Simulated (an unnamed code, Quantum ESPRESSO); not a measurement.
# Rh(100), 3 layers, 2×2 cell, S on a bridge site: simulated STM images, part 2 of 4

What would a tunnelling microscope show on Rh(100), 3 layers, 2×2 cell, S on a bridge site at either bias?

Quantum ESPRESSO 7.5; plane-wave DFT, PBE, GBRV ultrasoft pseudopotentials; geometry and cross-check by the unnamed code with PAW datasets.

So far. Step 2 (Relaxation with the unnamed code): The relaxation lowers the energy by 44 meV an atom. Held were the atoms numbered 1, 2, 3 and 4; the forces quoted are those on the free ones.

### Step 3. SCF with pw.x

The faces differ, yet the run goes without a dipole correction: the window maps sit close to the surface, but its vacuum levels are no clean work functions.

Level of this step: plane-wave DFT, PBE, GBRV ultrasoft pseudopotentials (Quantum ESPRESSO 7.5).

File scf.in:

```
&control
  prefix = 'scf'
  outdir = './out'
  pseudo_dir = './pseudo'
  calculation = 'scf'
  tprnfor = .true.
/
&system
  ibrav = 0
  nat = 13
  ntyp = 2
  ecutwfc = 40
  ecutrho = 200
  occupations = 'smearing'
  smearing = 'gaussian'
  degauss = 0.01
/
&electrons
  conv_thr = 1e-07
  mixing_beta = 0.4
  electron_maxstep = 120
  mixing_mode = 'local-TF'
/
ATOMIC_SPECIES
  Rh  102.9055  rh_pbe_v1.4.uspp.F.UPF
  S   32.0600  s_pbe_v1.4.uspp.F.UPF
CELL_PARAMETERS angstrom
  5.37401153700000 0.00000000000000 0.00000000000000
  0.00000000000000 5.37401153700000 0.00000000000000
  0.00000000000000 0.00000000000000 20.80000000000000
ATOMIC_POSITIONS crystal
  Rh  0.000000000000 0.000000000000 0.360576923100
  Rh  0.000000000000 0.500000000000 0.360576923100
  Rh  0.500000000000 0.000000000000 0.360576923100
  Rh  0.500000000000 0.500000000000 0.360576923100
  Rh  0.250000000000 0.250168712738 0.449134341605
  Rh  0.250000000000 0.749831287262 0.449134341605
  Rh  0.750000000000 0.248566684062 0.450909086937
  Rh  0.750000000000 0.751433315938 0.450909086937
  Rh  -0.004598701403 0.000000000000 0.542125338076
  Rh  -0.000566041032 0.500000000000 0.539137489372
  Rh  0.504598701403 0.000000000000 0.542125338076
  Rh  0.500566041032 0.500000000000 0.539137489372
  S   0.250000000000 0.000000000000 0.625805386784
K_POINTS automatic
  4 4 1 0 0 0
```

Started as:

```
$ OMP_NUM_THREADS=1 mpirun -n 4 pw.x -nk 1 -in scf.in > scf.out
```

Output:

```text
Program PWSCF v.7.5 starts
[citation notice left out]

     Parallel version (MPI & OpenMP), running on       4 processor cores
     Number of MPI processes:                 4
     Threads/MPI process:                     1

     MPI processes distributed on     1 nodes
[...]
Current dimensions of program PWSCF are:
     Max number of different atomic species (ntypx) = 10
     Max number of k-points (npk) =  40000
     Max angular momentum in pseudopotentials (lmaxx) =  4
     Message from routine setup:
     using ibrav=0 with symmetry is DISCOURAGED, use correct ibrav instead

     R & G space division:  proc/nbgrp/npool/nimage =       4
     Subspace diagonalization in iterative solution of the eigenvalue problem:
     a serial algorithm will be used

     Parallelization info
     --------------------
     sticks:   dense  smooth     PW     G-vecs:    dense   smooth      PW
     Min         411     328     93                48408    34630    5293
     Max         413     329     94                48413    34641    5304
     Sum        1649    1313    373               193641   138543   21185

     Using Slab Decomposition

     bravais-lattice index     =            0
     lattice parameter (alat)  =      10.1554  a.u.
     unit-cell volume          =    4053.7515 (a.u.)^3
     number of atoms/cell      =           13
     number of atomic types    =            2
     number of electrons       =       186.00
     number of Kohn-Sham states=          112
     kinetic-energy cutoff     =      40.0000  Ry
     charge density cutoff     =     200.0000  Ry
     scf convergence threshold =      1.0E-07
     mixing beta               =       0.4000
     number of iterations used =            8  local-TF  mixing
     Exchange-correlation=  SLA  PW   PBX  PBC
                           (   1   4   3   4   0   0   0)

     celldm(1)=  10.155410  celldm(2)=   0.000000  celldm(3)=   0.000000
     celldm(4)=   0.000000  celldm(5)=   0.000000  celldm(6)=   0.000000

     crystal axes: (cart. coord. in units of alat)
               a(1) = (   1.000000   0.000000   0.000000 )
               a(2) = (   0.000000   1.000000   0.000000 )
               a(3) = (   0.000000   0.000000   3.870479 )

     reciprocal axes: (cart. coord. in units 2 pi/alat)
               b(1) = (  1.000000  0.000000  0.000000 )
               b(2) = (  0.000000  1.000000  0.000000 )
               b(3) = (  0.000000  0.000000  0.258366 )

     PseudoPot. # 1 for Rh read from file:
     ./pseudo/rh_pbe_v1.4.uspp.F.UPF
     Pseudo is Ultrasoft + core correction, Zval = 15.0
     Generated by new atomic code, or converted to UPF format
     Using radial grid of  969 points,  7 beta functions with:
                l(1) =   0
                l(2) =   0
                l(3) =   1
                l(4) =   1
                l(5) =   2
                l(6) =   2
                l(7) =   2
     Q(r) pseudized with  8 coefficients,  rinner =    1.200   1.200   1.200
                                                       1.200   1.200

     PseudoPot. # 2 for S  read from file:
     ./pseudo/s_pbe_v1.4.uspp.F.UPF
     Pseudo is Ultrasoft + core correction, Zval =  6.0
     Generated by new atomic code, or converted to UPF format
     Using radial grid of  907 points,  6 beta functions with:
                l(1) =   0
                l(2) =   0
                l(3) =   1
                l(4) =   1
                l(5) =   2
                l(6) =   2
     Q(r) pseudized with  8 coefficients,  rinner =    1.300   1.300   1.300
                                                       1.300   1.300

     atomic species   valence    mass     pseudopotential
     Rh               15.00   102.90550     Rh( 1.00)
     S                 6.00    32.06000     S ( 1.00)

      4 Sym. Ops. (no inversion) found ( 2 have fractional translation)

   Cartesian axes

     site n.     atom                  positions (alat units)
         1        Rh     tau(   1) = (   0.0000000   0.0000000   1.3956055  )
         2        Rh     tau(   2) = (   0.0000000   0.5000000   1.3956055  )
         3        Rh     tau(   3) = (   0.5000000   0.0000000   1.3956055  )
         4        Rh     tau(   4) = (   0.5000000   0.5000000   1.3956055  )
         5        Rh     tau(   5) = (   0.2500000   0.2501687   1.7383651  )
         6        Rh     tau(   6) = (   0.2500000   0.7498313   1.7383651  )
         7        Rh     tau(   7) = (   0.7500000   0.2485667   1.7452343  )
         8        Rh     tau(   8) = (   0.7500000   0.7514333   1.7452343  )
         9        Rh     tau(   9) = (  -0.0045987   0.0000000   2.0982849  )
        10        Rh     tau(  10) = (  -0.0005660   0.5000000   2.0867205  )
        11        Rh     tau(  11) = (   0.5045987   0.0000000   2.0982849  )
        12        Rh     tau(  12) = (   0.5005660   0.5000000   2.0867205  )
        13        S      tau(  13) = (   0.2500000   0.0000000   2.4221667  )

     number of k points=     9  Gaussian smearing, width (Ry)=  0.0100
                       cart. coord. in units 2pi/alat
        k(    1) = (   0.0000000   0.0000000   0.0000000), wk =   0.1250000
        k(    2) = (   0.0000000   0.2500000   0.0000000), wk =   0.2500000
        k(    3) = (   0.0000000  -0.5000000   0.0000000), wk =   0.1250000
        k(    4) = (   0.2500000   0.2500000   0.0000000), wk =   0.5000000
        k(    5) = (   0.2500000  -0.5000000   0.0000000), wk =   0.2500000
        k(    6) = (  -0.5000000  -0.5000000   0.0000000), wk =   0.1250000
        k(    7) = (   0.2500000   0.0000000   0.0000000), wk =   0.2500000
        k(    8) = (  -0.5000000   0.0000000   0.0000000), wk =   0.1250000
        k(    9) = (  -0.5000000   0.2500000   0.0000000), wk =   0.2500000

     Dense  grid:   193641 G-vectors     FFT dimensions: (  48,  45, 180)

     Smooth grid:   138543 G-vectors     FFT dimensions: (  48,  45, 160)

     Initial potential from superposition of free atoms

     starting charge     179.9988, renormalised to     186.0000

     negative rho (up, down):  6.799E-01 0.000E+00
     Starting wfcs are  148 randomized atomic wfcs

     Self-consistent Calculation

     iteration #  1     ecut=    40.00 Ry     beta= 0.40
     Davidson diagonalization with overlap
     ethr =  1.00E-02,  avg # of iterations =  3.6

     negative rho (up, down):  7.010E-01 0.000E+00

[...]
2.6251   2.6449   2.7082   2.7411   2.7859   2.8542   2.9564   3.1203
     3.1229   3.1259   3.3973   3.4986   3.5282   3.8329   3.9908   4.4895
     4.5417   5.0618   5.2644   5.2987   5.5923   5.9627   7.2073   7.4769

          k = 0.0000 0.2500 0.0000 ( 17338 PWs)   bands (ev):

   -44.5751 -44.5610 -44.5273 -44.4898 -44.4530 -44.3912 -44.3387 -44.2679
   -44.2429 -44.1957 -44.1944 -44.1444 -44.1252 -44.1019 -43.9763 -43.9602
   -43.9321 -43.8403 -43.8001 -43.7770 -43.7658 -43.7589 -43.7259 -43.6001
   -43.5736 -43.5487 -43.5239 -43.5222 -43.5051 -43.4786 -43.4778 -43.4725
   -43.4621 -43.4595 -43.4495 -43.4333 -10.4334  -4.0458  -3.1532  -3.1099
    -3.0258  -2.8741  -2.7359  -2.7006  -2.6973  -2.6082  -2.6068  -2.5110
    -2.3602  -1.8911  -1.8416  -1.8085  -1.4919  -1.3566  -1.1700  -0.9873
    -0.9679  -0.8513  -0.8103  -0.7339  -0.6360  -0.4477  -0.3212  -0.2149
    -0.1123  -0.0426  -0.0203   0.0136   0.0139   0.0767   0.1882   0.3155
     0.6603   0.8065   0.9308   1.1874   1.2849   1.3054   1.4068   1.5453
     1.6011   1.7055   1.8765   1.9267   2.0455   2.0580   2.1309   2.1730
     2.1878   2.3375   2.3463   2.5036   2.7304   2.7895   2.8368   2.9171
     2.9898   2.9906   3.0415   3.2079   3.2272   3.5322   3.6726   3.8059
     4.4809   5.6077   5.8520   5.8694   6.2193   6.8094   7.2448   7.4213

          k = 0.0000-0.5000 0.0000 ( 17268 PWs)   bands (ev):

   -44.5560 -44.5423 -44.5178 -44.4049 -44.4044 -44.3545 -44.3174 -44.3128
   -44.3086 -44.2828 -44.1907 -44.1861 -44.1223 -44.1076 -43.9352 -43.9257
   -43.9158 -43.8235 -43.7962 -43.7901 -43.7260 -43.6674 -43.6624 -43.6388
   -43.6367 -43.6345 -43.6191 -43.5222 -43.5179 -43.4875 -43.4802 -43.4719
   -43.4617 -43.4583 -43.4497 -43.4353 -10.4272  -3.3427  -3.3061  -3.0059
    -2.6306  -2.5552  -2.5107  -2.4451  -2.3952  -2.3856  -2.2655  -2.2313
    -2.2283  -2.0178  -1.9645  -1.7566  -1.7289  -1.5609  -1.3942  -1.3686
    -1.0746  -0.8086  -0.7489  -0.6003  -0.4349  -0.2356  -0.0277  -0.0170
     0.0346   0.0497   0.1184   0.1526   0.1995   0.2734   0.3886   0.5085
     0.5570   0.5676   0.5797   0.7261   0.8962   0.9587   0.9638   0.9666
     1.1470   1.3312   1.4902   1.6241   1.6673   1.7565   1.8040   1.8985
     1.9476   1.9587   2.0075   2.0477   2.5212   2.6058   2.6121   2.6290
     2.8531   3.1048   3.1661   3.1975   3.2061   3.2377   3.7098   3.7463
     5.2983   5.6435   6.4357   6.7848   6.8036   6.9780   7.6067   7.6482

          k = 0.2500 0.2500 0.0000 ( 17268 PWs)   bands (ev):

   -44.5455 -44.5198 -44.4745 -44.4710 -44.4550 -44.3783 -44.3279 -44.2747
   -44.2589 -44.2230 -44.1895 -44.1773 -44.1615 -44.1409 -43.9654 -43.9572
   -43.9128 -43.7913 -43.7732 -43.7618 -43.7550 -43.7503 -43.7388 -43.5953
   -43.5758 -43.5428 -43.5323 -43.5215 -43.5189 -43.5110 -43.5077 -43.5036
   -43.4784 -43.4733 -43.4560 -43.4445 -10.4134  -3.7046  -2.9431  -2.8343
    -2.6957  -2.6571  -2.5683  -2.5375  -2.4960  -2.4826  -2.4013  -2.3687
    -2.0474  -1.8245  -1.6862  -1.6303  -1.4757  -1.4711  -1.3308  -1.1799
    -1.0827  -1.0746  -0.7835  -0.6713  -0.4699  -0.4086  -0.3434  -0.2874
    -0.2418  -0.2008  -0.1763  -0.0634   0.0554   0.2872   0.3093   0.3873
     0.4884   0.5309   0.8109   0.9715   1.0883   1.2262   1.2443   1.3900
     1.5190   1.5989   1.6986   1.7663   1.8191   1.8336   1.8837   2.0018
     2.0218   2.1124   2.2739   2.4272   2.4749   2.5616   2.6095   2.7339
     2.7995   2.8636   3.0448   3.1561   3.1928   3.2979   3.3974   3.7220
     4.4621   4.6509   4.9288   5.8237   6.8768   7.2545   7.4933   7.7941

          k = 0.2500-0.5000 0.0000 ( 17322 PWs)   bands (ev):

   -44.5018 -44.4924 -44.4848 -44.3985 -44.3968 -44.3456 -44.3177 -44.3147
   -44.2969 -44.2847 -44.2483 -44.1899 -44.1701 -44.1451 -43.9295 -43.9181
   -43.9089 -43.7758 -43.7664 -43.7515 -43.7497 -43.6583 -43.6565 -43.6392
   -43.6350 -43.6350 -43.6219 -43.5335 -43.5220 -43.5110 -43.5091 -43.5079
   -43.4836 -43.4788 -43.4549 -43.4444 -10.4078  -3.0445  -2.9295  -2.6924
    -2.5118  -2.3425  -2.2854  -2.2463  -2.1699  -2.0883  -2.0826  -2.0618
    -2.0026  -1.8728  -1.8050  -1.7043  -1.6803  -1.5357  -1.4670  -1.2309
    -1.0217  -0.7668  -0.6965  -0.6439  -0.5175  -0.4971  -0.3443  -0.3049
    -0.1795  -0.1646  -0.0387   0.0491   0.1115   0.1701   0.2735   0.4088
     0.6310   0.7148   0.7429   0.8092   0.8445   0.8870   0.9028   0.9416
     1.1568   1.1971   1.2830   1.2891   1.5523   1.6321   1.7241   1.7709
     1.8468   1.8863   1.9509   2.0038   2.1484   2.2659   2.5071   2.5253
     2.6160   2.9381   2.9958   3.0344   3.1048   3.1803   3.4547   3.7882
     3.8125   4.6925   5.7462   5.9904   6.2740   7.2551   8.0225   8.5015

          k =-0.5000-0.5000 0.0000 ( 17372 PWs)   bands (ev):

   -44.4625 -44.3958 -44.3920 -44.3883 -44.3445 -44.3435 -44.3396 -44.3297
   -44.3183 -44.3183 -44.2894 -44.2866 -44.2109 -44.1435 -43.9239 -43.9204
   -43.8809 -43.8173 -43.6672 -43.6639 -43.6524 -43.6501 -43.6439 -43.6431
   -43.6411 -43.6359 -43.6320 -43.6284 -43.6176 -43.6121 -43.5182 -43.5136
   -43.4838 -43.4817 -43.4509 -43.4505 -10.3883  -2.8263  -2.3409  -2.3120
    -2.3004  -1.9818  -1.9409  -1.9089  -1.8857  -1.8725  -1.8222  -1.7900
    -1.7285  -1.6664  -1.5627  -1.5582  -1.4733  -1.4593  -1.4323  -1.3176
    -1.2660  -1.2590  -1.2025  -0.8560  -0.5721  -0.5554  -0.4697  -0.4451
    -0.3944  -0.3437  -0.3176   0.1803   0.3802   0.4716   0.5318   0.5521
     0.5782   0.5798   0.6260   0.6265   0.6485   0.6499   0.8727   1.0790
     1.1567   1.2474   1.2490   1.3324   1.4455   1.4481   1.4769   1.4889
     1.4929   1.5535   1.5909   1.6082   1.6187   1.7219   2.0131   2.0488
     2.3431   2.5988   2.8955   2.9526   2.9622   3.0760   3.1255   3.6415
     4.2315   4.5582   4.9534   5.8936   6.8596   7.2430   7.7548   8.4109

[...]
the Fermi energy is     2.5119 ev

!    total energy              =   -2078.02694871 Ry
     estimated scf accuracy    <       0.00000008 Ry
     smearing contrib. (-TS)   =      -0.01294897 Ry
     internal energy E=F+TS    =   -2078.01399974 Ry

     The total energy is F=E-TS. E is the sum of the following terms:
     one-electron contribution =  -14702.92443140 Ry
     hartree contribution      =    7394.23643882 Ry
     xc contribution           =    -367.24755894 Ry
     ewald contribution        =    5597.92155177 Ry

     convergence has been achieved in  19 iterations

     negative rho (up, down):  6.936E-01 0.000E+00

     Forces acting on atoms (cartesian axes, Ry/au):

     atom    1 type  1   force =    -0.00648054    0.00000000    0.00092030
     atom    2 type  1   force =    -0.00082359   -0.00000000   -0.00349178
     atom    3 type  1   force =     0.00648054    0.00000000    0.00092030
     atom    4 type  1   force =     0.00082359    0.00000000   -0.00349178
     atom    5 type  1   force =     0.00000000   -0.00016251    0.00034936
     atom    6 type  1   force =     0.00000000    0.00016251    0.00034936
     atom    7 type  1   force =     0.00000000   -0.00006063   -0.00015450
     atom    8 type  1   force =     0.00000000    0.00006063   -0.00015450
     atom    9 type  1   force =    -0.00068581   -0.00000000    0.00034260
     atom   10 type  1   force =     0.00023588    0.00000000    0.00137257
     atom   11 type  1   force =     0.00068581    0.00000000    0.00034260
     atom   12 type  1   force =    -0.00023588    0.00000000    0.00137257
     atom   13 type  2   force =     0.00000000    0.00000000    0.00132287

     Total force =     0.010890     Total SCF correction =     0.001555
     SCF correction compared to forces is large: reduce conv_thr to get better values

[...]
=------------------------------------------------------------------------------=
   JOB DONE.
=------------------------------------------------------------------------------=
```

Numbers from this step:

```
free energy             : -28272.9970 eV
energy at zero smearing : -28272.9089 eV
Fermi energy            : 2.512 eV
```

### Step 4. Electrostatic potential

The electrostatic potential (plot_num = 11) is written and averaged over planes.

File pot.in:

```
&inputpp
  prefix = 'scf'
  outdir = './out'
  filplot = 'pot.dat'
  plot_num = 11
/
```

Started as:

```
$ OMP_NUM_THREADS=1 mpirun -n 4 pp.x -in pot.in > pot.out
```

Output:

```text
[banner, memory and clock lines left out]
Program POST-PROC v.7.5 starts

          URL

     ./out/scf.save/

     IMPORTANT: XC functional enforced from input :
     Exchange-correlation= PBE
                           (   1   4   3   4   0   0   0)
     Any further DFT definition will be discarded
     Please, verify this is what you really want

     negative rho (up, down):  6.936E-01 0.000E+00

     Calling punch_plot, plot_num =  11
     Writing data to file  pot.dat
     Message from routine chdens:
     namelist plot not found or invalid, exiting
```

Hardware: 4 MPI ranks.

Numbers from this step:

| Property | Result |
| --- | --- |
| slope of the potential above | -0.02537 eV/Å |
| upper vacuum line continued to the top atoms, over the Fermi level | 5.348 eV |
| slope of the potential below | -0.02562 eV/Å |
| lower vacuum line continued to the bottom atoms, over the Fermi level | 4.959 eV |

The potential energy, planar mean oscillates, so the rows of the table below give means over windows of 1 Å about each position, cut where the curve ends. Its maxima inside the range that stand out by 2 % of the span (Å: eV): 8.4: -3.66, 10.3: -3.49, 12.5: 0.629. Its minima: 7.5: -15.7, 9.4: -16.1, 11.2: -15.8, 12.9: -0.710.

Electrostatic potential energy of an electron; zero at the Fermi level. The potential energy, planar mean by z; means over each step:

```tsv
z (Å)	potential energy, planar mean (eV)
0	5.14
1	5.13
2	5.10
3	5.07
4	5.04
5	4.92
6	3.61
7	-8.32
8	-9.52
9	-11.5
10	-8.17
11	-12.3
12	-4.74
13	0.106
14	4.28
15	5.25
16	5.27
17	5.25
18	5.22
19	5.20
20	5.17
```

The vacuum slopes by 25 meV/Å, alike on both sides: the field of the images of an uncorrected polar slab, so these levels are no clean work functions.

[end of part 2 of 4]

[Logs are printed without paths, hosts, clocks, repeated set-up lines and the standing remarks that a program may print on its own settings, such as how far it seeks lower states.]

[Hosts, paths, dates, database ids (printed as entryN), source tags and the programs' standing remarks are cut or masked in the printed files.]

[Maps of the electrostatic potential energy from the unnamed code leave out the sawtooth potential of an applied field or a dipole correction, so their vacuum need not be flat; planar profiles and work functions include it.]
